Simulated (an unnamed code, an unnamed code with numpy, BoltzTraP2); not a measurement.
SiHgN2 (invented, CuAu-ordered zincblende type), space group P-4m2: hole mobility against temperature.

Level of theory: DFT PBEsol, scalar-relativistic, plane waves, PAW, in the unnamed code with numpy post-processing. Settings: masses from DFT PBEsol, scalar-relativistic, plane waves, PAW, coupling from DFT PBEsol, scalar-relativistic, plane waves, PAW, ε∞ 9.57, ε static 125, LO energy 65.15 meV, effective (Hellwarth-Biaggio B), longitudinal modulus 333.1 GPa, potential reference deepest semicore band, electron DOS mass 0.116 m_e, one valley and band, electron conductivity mass 0.0941 m_e, electron valleys or bands 1, electron deformation potential 6.04 eV (0.5 at least), hole DOS mass 1.21 m_e, one valley and band, hole conductivity mass 1.08 m_e, hole valleys or bands 4, hole deformation potential 2.23 eV (0.5 at least). The relaxation-time mobilities include in-scattering, computed again from the inputs after a first pass without it. The continuum model cannot tell whether a carrier traps itself on a few atoms, as holes do in many halides and oxides. Two models stand side by side: the polaron model dresses the carrier and counts polar modes alone, while the relaxation-time model keeps the bare mass and adds acoustic and impurity scattering, so their mobilities need not agree. Hellwarth's formula also reads low where kT is well under the phonon energy, by about 3kT/2ħω.

Models at n = N_ionised = 1e16 cm^-3; no intervalley or optical deformation scattering. Table of hole mobility by temperature; values in cm²/Vs:

```csv
temperature (K),Hellwarth polaron,acoustic,polar optical,impurity,total
100,1360,14800,12000,5.8e5,6100
150,156,8050,957,9.8e5,836
200,55.7,5230,253,1.4e6,239
300,21,2850,60.5,2.4e6,59
400,13.1,1850,28.2,3.6e6,27.7
500,9.98,1320,17.8,4.8e6,17.6
700,7.26,799,10.8,7.5e6,10.6
```

Question: Describe the result.

More phonons scatter more, so the phonon-limited mobility falls as the temperature rises. The hole mobility is 21 cm²/Vs at 300 K (Hellwarth polaron); 2850 cm²/Vs at 300 K (acoustic), going as T^-1.5 above 200 K; 60.5 cm²/Vs at 300 K (polar optical).

Wall times in the study that this comes from, which may hold more runs than are used here (SiHgN2, 4 atoms), all on 2 threads of Intel Xeon 6975P-C (Granite Rapids), shared host:

| program | run | level | k-mesh | cutoff | dense mesh | runs | wall time |
| --- | --- | --- | --- | --- | --- | --- | --- |
| unnamed code | SCF | PBEsol | 6×6×4 | 420 eV | – | 1 | 1 s |
| unnamed code | cell relaxation | PBEsol | 6×6×4 | 420 eV | – | 1 | 11 s |
| unnamed code | cell relaxation | PBEsol | 12×12×8 | 420 eV | – | 2 | 20 to 35 s each |
| unnamed code | SCF, dense-mesh levels and bands, from a saved state | PBEsol | 12×12×8 | 420 eV | 18×18×12 | 1 | 14 s |
| unnamed code | SCF and states at listed k-points, from a saved state | PBEsol | 12×12×8 | 420 eV | – | 3 | 4.9 to 8.3 s each |
| BoltzTraP2 | BoltzTraP2 interpolation and integration | PBEsol | – | – | 18×18×12 | 1 | 6.7 s |
| unnamed code | relaxation of atoms and states at listed k-points | PBEsol | 10×10×6 | 420 eV | – | 6 | 8.7 to 22 s each |
| unnamed code | relaxation of atoms | PBEsol, spin-orbit | 10×10×6 | 420 eV | – | 1 | 78 s |
| unnamed code | DFPT phonons | PBEsol | 12×12×8 | 420 eV | – | 1 | 3.1 min |
| unnamed code | SCF | PBE, spin-orbit | 12×12×8 | 420 eV | – | 1 | 18 s |
| unnamed code | SCF, dense-mesh levels and bands, from a saved state | PBE, spin-orbit | 12×12×8 | 420 eV | 16×16×10 | 1 | 50 s |
| unnamed code | SCF and states at listed k-points, from a saved state | PBE, spin-orbit | 12×12×8 | 420 eV | – | 3 | 20 to 36 s each |
| BoltzTraP2 | BoltzTraP2 interpolation and integration | PBE, spin-orbit | – | – | 16×16×10 | 1 | 4.2 s |

[Launcher and loader lines and one remark on files are left out of these logs.]

[Logs are printed without paths, hosts, clocks, repeated set-up lines and the standing remarks that a program may print on its own settings, such as how far it seeks lower states.]

[Hosts, paths, dates, database ids (printed as entryN), source tags and the programs' standing remarks are cut or masked in the printed files.]
